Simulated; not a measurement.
# CdF2 (fluorite (111) film, 1 layers): the gap up the ladder of methods

Wanted: a ladder of band gaps for CdF2 (fluorite (111) film, 1 layers), cheapest first.

Calculated with an electronic-structure code; density functionals, hybrids and G0W0, plane waves, PAW.

Most raw output is cut from this account.

### Step 1. Set-up

The cell holds 3 atoms: 2 F and 1 Cd. Its edges and angles: a = 3.810 Å, b = 3.810 Å, c = 26.100 Å, α = 90.0°, β = 90.0°, γ = 120.0°. It derives from CdF2. Vacuum lies along c.

Structure file:

```cif
data_structure
_symmetry_space_group_name_H-M 'P 1'
_symmetry_Int_Tables_number 1
_cell_length_a 3.8099
_cell_length_b 3.8099
_cell_length_c 26.1000
_cell_angle_alpha 90.000
_cell_angle_beta 90.000
_cell_angle_gamma 120.000
_cell_volume 328.09
loop_
_atom_site_label
_atom_site_type_symbol
_atom_site_fract_x
_atom_site_fract_y
_atom_site_fract_z
_atom_site_occupancy
F1 F 0.66667 0.33333 0.47227 1
Cd2 Cd 0.00000 0.00000 0.50000 1
F3 F 0.33333 0.66667 0.52773 1
```

The structure was relaxed with LDA (ions only). The runs that relaxed it are not among those shown. The default PAW set here is soft_2. Its files were made with PBE. The Coulomb interaction is cut off across the vacuum.

### Step 2. LDA on the 6×6×1 mesh

The cheap functional maps the bands first; the places of the edges decide which points the dearer methods must see.

This step: DFT, LDA, plane waves, PAW.

The input, input.yaml:

```yaml
crystal:
  lattice:
    - [3.809891337, 0.0, 0.0]
    - [-1.9049456685, 3.2994626835, 0.0]
    - [0.0, 0.0, 26.1]
  atoms:
    - { symbol: F, position: [0.6666666667, 0.3333333333, 0.4722661405] }
    - { symbol: Cd, position: [0.0, 0.0, 0.5] }
    - { symbol: F, position: [0.3333333333, 0.6666666667, 0.5277338595] }
  periodic: [true, true, false]
kpoints:
  mp_grid: { grid: [6, 6, 1] }
  band_path:
    path:
      - [0, 0, 0]
      - [0.5, 0, 0]
      - [0.3333333333333, 0.3333333333333, 0]
      - [0, 0, 0]
    npoints: 10
hamiltonian:
  xc: lda
scf:
  occupations: { method: fermi_dirac, width: 0.02 }
  n_extra_bands: 5
output:
  eigenvalues: true
  forces: true
  stress: true
  write_density: true
  write_potential: true
  elf: true
  volumetric_format: npy
```

Started as:

```console
dft run input.yaml --threads 8 --pin off --max-ram 17510MiB --backend cpu --events-out ev --progress --plain --runs-dir out
```

The job ended after 1.4 s (8 threads of Arm Neoverse V1, shared host; peak memory 0.58 GiB; 8.9 s of CPU time).

This step gave:

```
filled bands                    : 17
gap                             : 3.245 eV
valence top at                  : M
conduction bottom at            : Γ
least direct gap                : 3.557 eV
cell height                     : 26.10 Å
thickness between outer atoms   : 1.448 Å
ionisation potential (top face) : 8.248 eV
electron affinity (top face)    : 5.003 eV
```

The gap is indirect, with the least direct gap 0.31 eV higher.

### Step 3. LDA+SOC on the 6×6×1 mesh

Spin-orbit coupling can split or shift the edges; a non-collinear run measures by how much.

This step: DFT, LDA with spin-orbit coupling, plane waves, PAW.

input.yaml, the sections that differ from step 2:

```yaml
kpoints:
  mp_grid: { grid: [6, 6, 1] }
  band_path:
    path: [[0.0, 0.0, 0.0], [0.5, 0.0, 0.0], [0.3333333333, 0.3333333333, 0.0]]
    npoints: 1
scf:
  occupations: { method: fixed }
  n_extra_bands: 10
magnetization:
  noncollinear: true
  spin_orbit: true
output:
  eigenvalues: true
  forces: true
  stress: true
# crystal, hamiltonian: as in step 2
```

Elapsed: 4.9 s, on 8 threads; peak memory 1.4 GiB.

Numbers from this step:

| Property | Result |
| --- | --- |
| gap | 3.241 eV |
| valence top at | M |
| conduction bottom at | Γ |
| least direct gap | 3.497 eV |
| cell height | 26.10 Å |
| thickness between outer atoms | 1.448 Å |
| ionisation potential (top face) | 8.244 eV |
| electron affinity (top face) | 5.003 eV |

The gap is that of LDA.

### Step 4. HSE06 on the 6×6×1 mesh

HSE06 mixes in a quarter of exact exchange at short range. Exchange couples all pairs of k points, which makes a full band path dear, so levels are read on the mesh and at chosen points.

This step: DFT, HSE06, plane waves, PAW.

Changes to input.yaml since step 3:

```diff
@@ -16,12 +16,7 @@
 hamiltonian:
-  xc: lda
+  xc: hse06
 scf:
   occupations: { method: fixed }
-  n_extra_bands: 10
-magnetization:
-  noncollinear: true
-  spin_orbit: true
+  n_extra_bands: 5
 output:
   eigenvalues: true
-  forces: true
-  stress: true
```

Wall time 26 s (8 threads); peak memory 4.1 GiB.

This step gave:

```
gap                             : 5.371 eV
valence top at                  : M
conduction bottom at            : Γ
least direct gap                : 5.755 eV
ionisation potential (top face) : 9.152 eV
electron affinity (top face)    : 3.781 eV
```

The gap stands +2.13 eV against LDA.

### Step 5. G0W0@LDA, 6×6×1 mesh, 390 empty bands, screening to 65 eV

Now the one-shot GW correction: screening in the RPA, then the self-energy of the levels asked for.

This step: G0W0 on LDA, plane waves, PAW.

Changes to input.yaml since step 4:

```diff
@@ -12,11 +12,12 @@
   mp_grid: { grid: [6, 6, 1] }
-  band_path:
-    path: [[0.0, 0.0, 0.0], [0.5, 0.0, 0.0], [0.3333333333, 0.3333333333, 0.0]]
-    npoints: 1
 hamiltonian:
-  xc: hse06
+  xc: lda
 scf:
   occupations: { method: fixed }
-  n_extra_bands: 5
-output:
-  eigenvalues: true
+  convergence: { dr2_threshold: 1.0e-10 }
+gw:
+  n_empty_bands: 390
+  ecut_chi: 65.0
+  qp_bands: [v2, c2]
+  qp_kpoints: band_edges
+  screening: { model: contour_deformation }
```

Wall time 63 s (8 threads); peak memory 3.4 GiB.

Numbers from this step:

* bands summed: 407
* plane waves in the screening matrix: 425
* G0W0 gap on the mesh: 6.880 eV
* k of the valence top: 0, -0.5, 0
* k of the conduction bottom: 0, 0, 0
* starting gap on the mesh: 3.245 eV
* least direct G0W0 gap on the computed points: 7.289 eV

The gap on the mesh goes from 3.25 eV to 6.88 eV, a correction of +3.63 eV. Between the two edge states, bare exchange in place of the xc potential would open the gap by 11.57 eV, and correlation takes back 7.93 eV.

### Step 6. The ladder

Times are wall times on 8 threads of Arm Neoverse V1, shared host, good to a factor of about two. G0W0 rows are gaps on the mesh, lowered by the amount that the mesh misses the start's edges, a rough step that assumes the same correction there, and left as they are where G0W0 moved an edge. Each GW time includes its own self-consistent start, and the row with a band path holds that path's cost.

```csv
level,mesh,"empty bands, cutoff",gap (eV),least direct gap (eV),time
LDA,6×6×1,-,3.25,3.56,1.4 s
LDA+SOC,6×6×1,-,3.24,3.50,4.9 s
HSE06,6×6×1,-,5.37,5.76,26 s
G0W0@LDA,6×6×1,"390, 65 eV",6.88,-,63 s
```

### Step 7. Summary of results

```json
{"LDA": "3.25 eV", "LDA+SOC": "3.24 eV", "HSE06": "5.37 eV", "G0W0@LDA": "6.88 eV (407 bands)", "how G0W0 is read": "gap on the mesh, lowered by the amount that the mesh misses the start's edges, a rough step that assumes the same correction there", "known limits": "not at the basis limit; coarse mesh for a sheet; d shell near the gap, gap tends to lie low; no spin-orbit coupling"}
```

No functional comes within 0.25 eV of G0W0@LDA. Of the functionals, HSE06 lies nearest G0W0@LDA (−1.51 eV), at 0.42 times its time. Spin-orbit coupling changes the LDA gap by −0.004 eV; only rows marked SOC hold it. Bands and cutoff are finite, so the gap is not at the basis limit. The miss can reach some tenths of an eV and take either sign; the mesh is an error of its own. In a film the band edges may be surface states, so its gap need not approach the bulk's. At these cutoffs the gaps of films stand short of the band limit, often by tenths of an eV, while the trend with thickness is less touched. The mesh in the plane is coarse for a sheet; gap and any exciton binding can still move on denser ones. A d shell, filled or nearly so, lies near the gap. One-shot GW converges very slowly in bands there, not always from below, and on a semilocal start the gap tends to come out low; starts rich in exact exchange can overshoot instead.

[Paths, hosts, dates, memory and timing lines, banners, echoed tables and standing remarks are left out of the program output.]

[Logs are printed without paths, hosts, clocks, repeated set-up lines and the standing remarks that a program may print on its own settings, such as how far it seeks lower states.]

[Runs of the session that timed out or met a known fault of the program may be left out.]

[Cells called generated may have been cut or substituted from an entry of the Crystallography Open Database or the Materials Project.]

[Hosts, paths, dates, database ids (printed as entryN), source tags and the programs' standing remarks are cut or masked in the printed files.]
